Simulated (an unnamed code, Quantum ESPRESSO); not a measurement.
# Sc(0001), 4 layers: capacitance across a vacuum gap, part 5 of 6

How does the Fermi level of Sc(0001), 4 layers move as charge is added against a counter-electrode?

Quantum ESPRESSO 7.5; plane-wave DFT, PBE, GBRV ultrasoft pseudopotentials; geometry by the unnamed code with PAW datasets.

So far. Step 8 (Ground state: charge 0.0569 e): The electrode's potential over the Fermi level goes from 6.025 to 8.677 eV, the far face's from 3.588 to 3.584 eV. Step 8 (Ground state: charge 0.0569 e): Gauss's law asks for a slope of 180.95 q/A = 1.085 eV/Å in the gap; the run gives 1.088.

## (10) Ground state: constant Fermi level -3.5 eV

GC-SCF turns the question round: the Fermi level is set (gcscf_mu, against the electrode) and the charge is found.

File mu0.in:

```
&control
  prefix = 'mu0'
  outdir = './out'
  pseudo_dir = './pseudo'
  calculation = 'scf'
  tprnfor = .true.
/
&system
  ibrav = 0
  nat = 4
  ntyp = 1
  ecutwfc = 40
  ecutrho = 200
  occupations = 'smearing'
  smearing = 'mv'
  degauss = 0.02
  assume_isolated = 'esm'
  esm_bc = 'bc3'
  lgcscf = .true.
  gcscf_mu = -3.5
  gcscf_conv_thr = 0.001
/
&electrons
  conv_thr = 1e-09
  mixing_beta = 0.2
  electron_maxstep = 160
  mixing_mode = 'TF'
  diagonalization = 'rmm-davidson'
  diago_rmm_conv = .false.
  diago_full_acc = .true.
/
ATOMIC_SPECIES
  Sc  44.9559  sc_pbe_v1.uspp.F.UPF
CELL_PARAMETERS angstrom
  3.30999999998470 0.00000000000000 0.00000000000000
  1.65499999999235 2.86654408651325 0.00000000000000
  0.00000000000000 0.00000000000000 22.91421000000000
ATOMIC_POSITIONS crystal
  Sc  0.666666666667 0.666666666667 -0.147608591076
  Sc  0.000000000000 0.000000000000 -0.032480467576
  Sc  0.666666666667 0.666666666667 0.081789807884
  Sc  -0.000000000000 0.000000000000 0.191249633032
K_POINTS automatic
  12 12 1 0 0 0
```

The run is started by

```console
$ OMP_NUM_THREADS=1 mpirun -n 4 pw.x -nk 4 -in mu0.in > mu0.out
```

Output:

```text
[banner, memory and clock lines left out]
Program PWSCF v.7.5 starts
[citation notice left out]

[...]
Message from routine iosys:
[...]
Message from routine setup:
[...]
bravais-lattice index     =            0
     lattice parameter (alat)  =       6.2550  a.u.
     unit-cell volume          =    1467.1959 (a.u.)^3
     number of atoms/cell      =            4
     number of atomic types    =            1
     number of electrons       =        44.00
     number of Kohn-Sham states=           26
     kinetic-energy cutoff     =      40.0000  Ry
     charge density cutoff     =     200.0000  Ry
     scf convergence threshold =      1.0E-09
     mixing beta               =       0.2000
     number of iterations used =            8  TF        mixing
     Exchange-correlation= SLA  PW   PBE  PBE
                           (   1   4   3   4   0   0   0)

     Effective Screening Medium Method
     Boundary Conditions: Vacuum-Slab-Metal
     total charge in unit cell        =   0.0000
     grid points for fit at edges     =        4

     >>>>> Grand-Canonical SCF is activated <<<<<
     Initial Total Charge  =     0.000000 e
     Target Fermi Energy   =    -3.500000 eV
     Thr. of Fermi Energy  =     0.001000 eV
     Wave-shift of Kerker  =     0.400000 bohr^-1
     Wave-shift of Hartree =     1.500000 bohr^-1
     Mixing Rate of Fermi  =     0.050000

[...]
PseudoPot. # 1 for Sc read from file:
     ./pseudo/sc_pbe_v1.uspp.F.UPF
     Pseudo is Ultrasoft + core correction, Zval = 11.0
     Generated by new atomic code, or converted to UPF format
     Using radial grid of  849 points,  6 beta functions with:
                l(1) =   0
                l(2) =   0
                l(3) =   1
                l(4) =   1
                l(5) =   2
                l(6) =   2
     Q(r) pseudized with  6 coefficients,  rinner =    1.200   1.200   1.200
                                                       1.200   1.200

     atomic species   valence    mass     pseudopotential
     Sc               11.00    44.95590     Sc( 1.00)

      6 Sym. Ops. (no inversion) found

[...]
number of k points=    19  Marzari-Vanderbilt smearing, width (Ry)=  0.0200
[...]
Dense  grid:    70041 G-vectors     FFT dimensions: (  30,  30, 200)

     Smooth grid:    50275 G-vectors     FFT dimensions: (  25,  25, 180)

     Check: negative core charge=   -0.000003

     Initial potential from superposition of free atoms

     starting charge      43.9904, renormalised to      44.0000

     negative rho (up, down):  8.645E-04 0.000E+00
     Starting wfcs are   52 randomized atomic wfcs

     Self-consistent Calculation

     iteration #  1     ecut=    40.00 Ry     beta= 0.20
     Davidson diagonalization with overlap
     ethr =  1.00E-05,  avg # of iterations = 22.6

     negative rho (up, down):  7.647E-04 0.000E+00

     total energy              =    -377.10830403 Ry
     estimated scf accuracy    <       0.12952928 Ry

     total charge of GC-SCF    =      -0.02009844 e
     the Fermi energy          =      -6.60794281 eV
                        (error :       3.10794281 eV)

     iteration #  2     ecut=    40.00 Ry     beta= 0.20
[...]
negative rho (up, down):  7.418E-04 0.000E+00

[...]
total energy              =    -377.02129261 Ry
     estimated scf accuracy    <       0.22280776 Ry

     total charge of GC-SCF    =      -0.01693140 e
     the Fermi energy          =      -2.68984619 eV
                        (error :       0.81015381 eV)

     iteration #  3     ecut=    40.00 Ry     beta= 0.20
     RMM-DIIS diagonalization
     c_bands:  3 eigenvalues not converged
     c_bands:  4 eigenvalues not converged
     c_bands:  2 eigenvalues not converged
     c_bands:  1 eigenvalues not converged
[...]
negative rho (up, down):  7.097E-04 0.000E+00

[...]
total energy              =    -377.14739680 Ry
     estimated scf accuracy    <       0.14753334 Ry

     total charge of GC-SCF    =      -0.01885531 e
     the Fermi energy          =      -4.11187027 eV
                        (error :       0.61187027 eV)

     iteration #  4     ecut=    40.00 Ry     beta= 0.20
     RMM-DIIS diagonalization
[...]
negative rho (up, down):  6.219E-04 0.000E+00

[...]
total energy              =    -377.19255240 Ry
     estimated scf accuracy    <       0.03189202 Ry

     total charge of GC-SCF    =      -0.01569577 e
     the Fermi energy          =      -3.19057562 eV
                        (error :       0.30942438 eV)

     iteration #  5     ecut=    40.00 Ry     beta= 0.20
[...]
negative rho (up, down):  4.870E-04 0.000E+00

[...]
total energy              =    -377.16994164 Ry
     estimated scf accuracy    <       0.03278288 Ry

     total charge of GC-SCF    =      -0.00858601 e
     the Fermi energy          =      -3.53696405 eV
                        (error :       0.03696405 eV)

     iteration #  6     ecut=    40.00 Ry     beta= 0.20
     RMM-DIIS diagonalization
[...]
negative rho (up, down):  4.628E-04 0.000E+00

[...]
total energy              =    -377.18163269 Ry
     estimated scf accuracy    <       0.00487244 Ry

     total charge of GC-SCF    =      -0.00979100 e
     the Fermi energy          =      -3.66530437 eV
                        (error :       0.16530437 eV)

[...]
iteration # 36     ecut=    40.00 Ry     beta= 0.20
     RMM-DIIS diagonalization
[...]
negative rho (up, down):  7.172E-04 0.000E+00

[...]
total energy              =    -377.18448378 Ry
     estimated scf accuracy    <          2.9E-09 Ry

     total charge of GC-SCF    =      -0.00025615 e
     the Fermi energy          =      -3.49983238 eV
                        (error :       0.00016762 eV)

     iteration # 37     ecut=    40.00 Ry     beta= 0.20
     RMM-DIIS diagonalization
[...]
negative rho (up, down):  7.279E-04 0.000E+00

[...]
total energy              =    -377.18449015 Ry
     estimated scf accuracy    <          1.2E-09 Ry

     total charge of GC-SCF    =      -0.00024803 e
     the Fermi energy          =      -3.50000340 eV
                        (error :       0.00000340 eV)

     iteration # 38     ecut=    40.00 Ry     beta= 0.20
     RMM-DIIS diagonalization
[...]
negative rho (up, down):  7.300E-04 0.000E+00

[...]
total energy              =    -377.18449731 Ry
     estimated scf accuracy    <          1.6E-09 Ry

     total charge of GC-SCF    =      -0.00024380 e
     the Fermi energy          =      -3.49988197 eV
                        (error :       0.00011803 eV)

     iteration # 39     ecut=    40.00 Ry     beta= 0.20
     RMM-DIIS diagonalization
[...]
negative rho (up, down):  7.212E-04 0.000E+00

[...]
End of self-consistent calculation

          k = 0.0000 0.0000 0.0000 (  6303 PWs)   bands (ev):

   -53.3831 -53.2773 -52.9218 -52.7953 -32.0904 -32.0015 -31.8321 -31.8321
   -31.7352 -31.7352 -31.6042 -31.3960 -31.3960 -31.3749 -31.2711 -31.2711
    -8.3508  -7.6584  -6.6176  -5.5617  -3.4583  -3.4193  -2.9496  -2.4542
    -2.1592  -2.1592

          k = 0.0000 0.0962 0.0000 (  6283 PWs)   bands (ev):

   -53.3809 -53.2750 -52.9196 -52.7933 -32.0871 -31.9979 -31.8504 -31.8362
   -31.7544 -31.7395 -31.6004 -31.4173 -31.4003 -31.3713 -31.2875 -31.2749
    -8.2014  -7.5132  -6.4791  -5.4304  -3.4421  -3.3959  -3.0343  -2.4955
    -2.2827  -2.2560

[...]
the Fermi energy is    -3.4999 ev

!    total energy              =    -377.18450236 Ry
     estimated scf accuracy    <          6.9E-10 Ry

!    total charge of GC-SCF    =      -0.00020147 e
     smearing contrib. (-TS)   =      -0.00528922 Ry
     internal energy E=F+TS    =    -377.17921314 Ry

     The total energy is F=E-TS. E is the sum of the following terms:
     one-electron contribution =  -25217.79290628 Ry
     hartree contribution      =   12595.40391268 Ry
     xc contribution           =     -53.15633590 Ry
     ewald contribution        =   12298.36606454 Ry
     pot.stat. contrib. (-muN) =       0.00005183 Ry

     convergence has been achieved in  39 iterations

     negative rho (up, down):  7.212E-04 0.000E+00

     Forces acting on atoms (cartesian axes, Ry/au):

     atom    1 type  1   force =     0.00000000    0.00000000    0.00968732
     atom    2 type  1   force =     0.00000000    0.00000000   -0.00908253
     atom    3 type  1   force =     0.00000000    0.00000000   -0.00064411
     atom    4 type  1   force =     0.00000000    0.00000000   -0.00022427

     Total force =     0.013297     Total SCF correction =     0.000568

[...]
```

Numbers from this step:

```
Fermi energy                                                   : -3.500 eV
charge found by GC-SCF                                         : -2.01e-4 e
vacuum line at the lower end of the cell, over the Fermi level : 3.576 eV
slope of the potential above                                   : -0.003728 eV/Å
vacuum line at the upper end of the cell, over the Fermi level : 3.500 eV
```

Electrostatic potential energy of an electron; zero at the Fermi level. Table of potential energy, planar mean by z:

z (Å), potential energy, planar mean (eV) and a bar from the least value:
```
    -11.0        3.6 ##############################
    -10.5        3.6 ##############################
    -10.0        3.6 ##############################
     -9.5        3.6 ##############################
     -9.0        3.6 ##############################
     -8.5        3.6 ##############################
     -8.0        3.6 ##############################
     -7.5        3.6 ##############################
     -7.0        3.5 ##############################
     -6.5        3.5 ##############################
     -6.0        3.4 ##############################
     -5.5        3.0 #############################
     -5.0        2.0 ###########################
     -4.5       -0.2 #######################
     -4.0       -6.1 ############
     -3.5      -12.5 
     -3.0       -9.1 ######
     -2.5       -1.4 #####################
     -2.0        0.9 #########################
     -1.5       -3.0 ##################
     -1.0      -10.7 ###
     -0.5      -10.9 ###
      0.0       -3.3 #################
      0.5        0.6 ########################
      1.0       -1.6 ####################
      1.5       -9.1 ######
      2.0      -11.8 #
      2.5       -5.0 ##############
      3.0        0.2 ########################
      3.5       -1.5 #####################
      4.0       -9.1 ######
      4.5      -12.4 
      5.0       -6.1 ############
      5.5       -0.3 #######################
      6.0        2.0 ###########################
      6.5        2.9 #############################
      7.0        3.3 #############################
      7.5        3.4 ##############################
      8.0        3.5 ##############################
      8.5        3.5 ##############################
      9.0        3.5 ##############################
      9.5        3.5 ##############################
     10.0        3.5 ##############################
     10.5        3.5 ##############################
     11.0        3.5 ##############################
```

Gauss's law asks for a slope of 180.95 q/A = -0.004 eV/Å in the gap; the run gives -0.004.

## (11) Ground state: constant Fermi level -5.0 eV

mu1.in is the input of step 10 with these lines changed:

```diff
@@ -1,3 +1,3 @@
 &control
-  prefix = 'mu0'
+  prefix = 'mu1'
   outdir = './out'
@@ -19,3 +19,3 @@
   lgcscf = .true.
-  gcscf_mu = -3.5
+  gcscf_mu = -5.0
   gcscf_conv_thr = 0.001
```

The run is started by

```console
$ OMP_NUM_THREADS=1 mpirun -n 4 pw.x -nk 4 -in mu1.in > mu1.out
```

Output:

```text
[banner, memory and clock lines left out]
Program PWSCF v.7.5 starts
[...]
Message from routine iosys:
[...]
Message from routine setup:
[...]
number of electrons       =        44.00
     number of Kohn-Sham states=           26
     kinetic-energy cutoff     =      40.0000  Ry
     charge density cutoff     =     200.0000  Ry
[...]
number of k points=    19  Marzari-Vanderbilt smearing, width (Ry)=  0.0200
[...]
Dense  grid:    70041 G-vectors     FFT dimensions: (  30,  30, 200)
[...]
negative rho (up, down):  8.645E-04 0.000E+00
     Starting wfcs are   52 randomized atomic wfcs
[...]
negative rho (up, down):  7.635E-04 0.000E+00
[...]
estimated scf accuracy    <       0.12100628 Ry
[...]
the Fermi energy          =      -6.68294281 eV
[...]
negative rho (up, down):  7.088E-04 0.000E+00
[...]
estimated scf accuracy    <       0.06415824 Ry
[...]
the Fermi energy          =      -4.13702553 eV
[...]
negative rho (up, down):  6.903E-04 0.000E+00
[...]
estimated scf accuracy    <       0.12603189 Ry
[...]
the Fermi energy          =      -5.52994199 eV
[...]
negative rho (up, down):  4.771E-04 0.000E+00
[...]
estimated scf accuracy    <       0.03210209 Ry
[...]
the Fermi energy          =      -4.62684192 eV
[...]
negative rho (up, down):  4.830E-04 0.000E+00
[...]
estimated scf accuracy    <       0.03362864 Ry
[...]
the Fermi energy          =      -4.62791198 eV
[...]
negative rho (up, down):  4.591E-04 0.000E+00
[...]
estimated scf accuracy    <       0.00633982 Ry
[...]
the Fermi energy          =      -5.04175069 eV
[...]
negative rho (up, down):  3.826E-04 0.000E+00
[...]
estimated scf accuracy    <       0.00638713 Ry
[...]
the Fermi energy          =      -4.88504505 eV
[...]
negative rho (up, down):  3.286E-04 0.000E+00
[...]
estimated scf accuracy    <       0.00910832 Ry
[...]
the Fermi energy          =      -5.24386487 eV
[...]
negative rho (up, down):  2.805E-04 0.000E+00
[...]
estimated scf accuracy    <       0.00211736 Ry
[...]
the Fermi energy          =      -5.04019960 eV
[...]
negative rho (up, down):  2.625E-04 0.000E+00
[...]
estimated scf accuracy    <       0.00112987 Ry
[...]
the Fermi energy          =      -4.92578411 eV
[...]
negative rho (up, down):  2.173E-04 0.000E+00
[...]
estimated scf accuracy    <       0.00016254 Ry
[...]
the Fermi energy          =      -4.94437795 eV
[...]
negative rho (up, down):  1.724E-04 0.000E+00
[...]
estimated scf accuracy    <       0.00040309 Ry
[...]
the Fermi energy          =      -5.02255852 eV
[...]
negative rho (up, down):  1.356E-04 0.000E+00
[...]
estimated scf accuracy    <       0.00003831 Ry
[...]
the Fermi energy          =      -4.97676837 eV
[...]
negative rho (up, down):  1.117E-04 0.000E+00
[...]
estimated scf accuracy    <       0.00012100 Ry
[...]
the Fermi energy          =      -5.01909355 eV
[...]
negative rho (up, down):  8.156E-05 0.000E+00
[...]
estimated scf accuracy    <       0.00004131 Ry
[...]
the Fermi energy          =      -5.00257292 eV
[...]
negative rho (up, down):  7.323E-05 0.000E+00
[...]
estimated scf accuracy    <       0.00001439 Ry
[...]
the Fermi energy          =      -4.99356447 eV
[...]
negative rho (up, down):  5.667E-05 0.000E+00
[...]
estimated scf accuracy    <       0.00000736 Ry
[...]
the Fermi energy          =      -4.99020285 eV
[...]
negative rho (up, down):  5.490E-05 0.000E+00
[...]
estimated scf accuracy    <       0.00000307 Ry
[...]
the Fermi energy          =      -4.99201308 eV
[...]
negative rho (up, down):  5.200E-05 0.000E+00
[...]
estimated scf accuracy    <       0.00000283 Ry
[...]
the Fermi energy          =      -4.99404990 eV
[...]
negative rho (up, down):  5.878E-05 0.000E+00
[...]
estimated scf accuracy    <       0.00000345 Ry
[...]
the Fermi energy          =      -4.98773820 eV
[...]
negative rho (up, down):  6.124E-05 0.000E+00
[...]
estimated scf accuracy    <       0.00000432 Ry
[...]
the Fermi energy          =      -5.00149829 eV
[...]
negative rho (up, down):  9.601E-05 0.000E+00
[...]
estimated scf accuracy    <       0.00000139 Ry
[...]
the Fermi energy          =      -4.99806153 eV
[...]
negative rho (up, down):  1.345E-04 0.000E+00
[...]
estimated scf accuracy    <       0.00000051 Ry
[...]
the Fermi energy          =      -4.99728099 eV
[...]
negative rho (up, down):  1.672E-04 0.000E+00
[...]
estimated scf accuracy    <       0.00000027 Ry
[...]
the Fermi energy          =      -4.99573771 eV
[...]
negative rho (up, down):  3.280E-04 0.000E+00
[...]
estimated scf accuracy    <       0.00000019 Ry
[...]
the Fermi energy          =      -4.99818248 eV
[...]
negative rho (up, down):  3.542E-04 0.000E+00
[...]
estimated scf accuracy    <       0.00000010 Ry
[...]
the Fermi energy          =      -4.99842917 eV
[...]
negative rho (up, down):  4.218E-04 0.000E+00
[...]
estimated scf accuracy    <       0.00000017 Ry
[...]
the Fermi energy          =      -4.99982239 eV
[...]
negative rho (up, down):  4.707E-04 0.000E+00
[...]
estimated scf accuracy    <       0.00000006 Ry
[...]
the Fermi energy          =      -4.99937770 eV
[...]
negative rho (up, down):  5.422E-04 0.000E+00
[...]
estimated scf accuracy    <       0.00000009 Ry
[...]
the Fermi energy          =      -4.99995609 eV
[...]
negative rho (up, down):  6.347E-04 0.000E+00
[...]
estimated scf accuracy    <       0.00000003 Ry
[...]
the Fermi energy          =      -4.99968085 eV
[...]
negative rho (up, down):  6.670E-04 0.000E+00
[...]
estimated scf accuracy    <       0.00000006 Ry
[...]
the Fermi energy          =      -4.99933538 eV
[...]
negative rho (up, down):  7.319E-04 0.000E+00
[...]
estimated scf accuracy    <       0.00000004 Ry
[...]
the Fermi energy          =      -4.99968163 eV
[...]
negative rho (up, down):  7.091E-04 0.000E+00
[...]
estimated scf accuracy    <       0.00000005 Ry
[...]
the Fermi energy          =      -4.99935091 eV
[...]
negative rho (up, down):  7.912E-04 0.000E+00
[...]
estimated scf accuracy    <          8.5E-09 Ry
[...]
the Fermi energy          =      -4.99991932 eV
[...]
negative rho (up, down):  7.841E-04 0.000E+00
[...]
estimated scf accuracy    <       0.00000001 Ry
[...]
the Fermi energy          =      -4.99972145 eV
[...]
negative rho (up, down):  7.851E-04 0.000E+00
[...]
estimated scf accuracy    <          1.2E-09 Ry
[...]
the Fermi energy          =      -4.99992181 eV
[...]
negative rho (up, down):  8.015E-04 0.000E+00
[...]
estimated scf accuracy    <          1.4E-09 Ry
[...]
the Fermi energy          =      -5.00007678 eV
[...]
negative rho (up, down):  7.962E-04 0.000E+00
[...]
estimated scf accuracy    <          2.6E-09 Ry
[...]
the Fermi energy          =      -4.99994194 eV
[...]
negative rho (up, down):  7.886E-04 0.000E+00
[...]
estimated scf accuracy    <          3.4E-09 Ry
[...]
the Fermi energy          =      -4.99987306 eV
[...]
negative rho (up, down):  7.827E-04 0.000E+00
[...]
the Fermi energy is    -4.9999 ev
!    total energy              =    -377.18537614 Ry
     estimated scf accuracy    <          4.9E-10 Ry
!    total charge of GC-SCF    =       0.01711157 e
     smearing contrib. (-TS)   =      -0.00511205 Ry
     internal energy E=F+TS    =    -377.18026409 Ry
[...]
one-electron contribution =  -25212.92624626 Ry
     hartree contribution      =   12590.53908123 Ry
     xc contribution           =     -53.15287521 Ry
     ewald contribution        =   12298.36606454 Ry
[...]
convergence has been achieved in  40 iterations
     negative rho (up, down):  7.827E-04 0.000E+00
[...]
Total force =     0.013304     Total SCF correction =     0.001017
[...]
```

Numbers from this step:

```
Fermi energy                                                   : -5.000 eV
charge found by GC-SCF                                         : 0.01711 e
vacuum line at the lower end of the cell, over the Fermi level : 3.571 eV
slope of the potential above                                   : 0.3273 eV/Å
vacuum line at the upper end of the cell, over the Fermi level : 5.000 eV
```

Gauss's law asks for a slope of 180.95 q/A = 0.326 eV/Å in the gap; the run gives 0.327.

(Part 5 of 6 ends here.)

[Logs are printed without paths, hosts, clocks, repeated set-up lines and the standing remarks that a program may print on its own settings, such as how far it seeks lower states.]

[Hosts, paths, dates, database ids (printed as entryN), source tags and the programs' standing remarks are cut or masked in the printed files.]

[Maps of the electrostatic potential energy from the unnamed code leave out the sawtooth potential of an applied field or a dipole correction, so their vacuum need not be flat; planar profiles and work functions include it.]
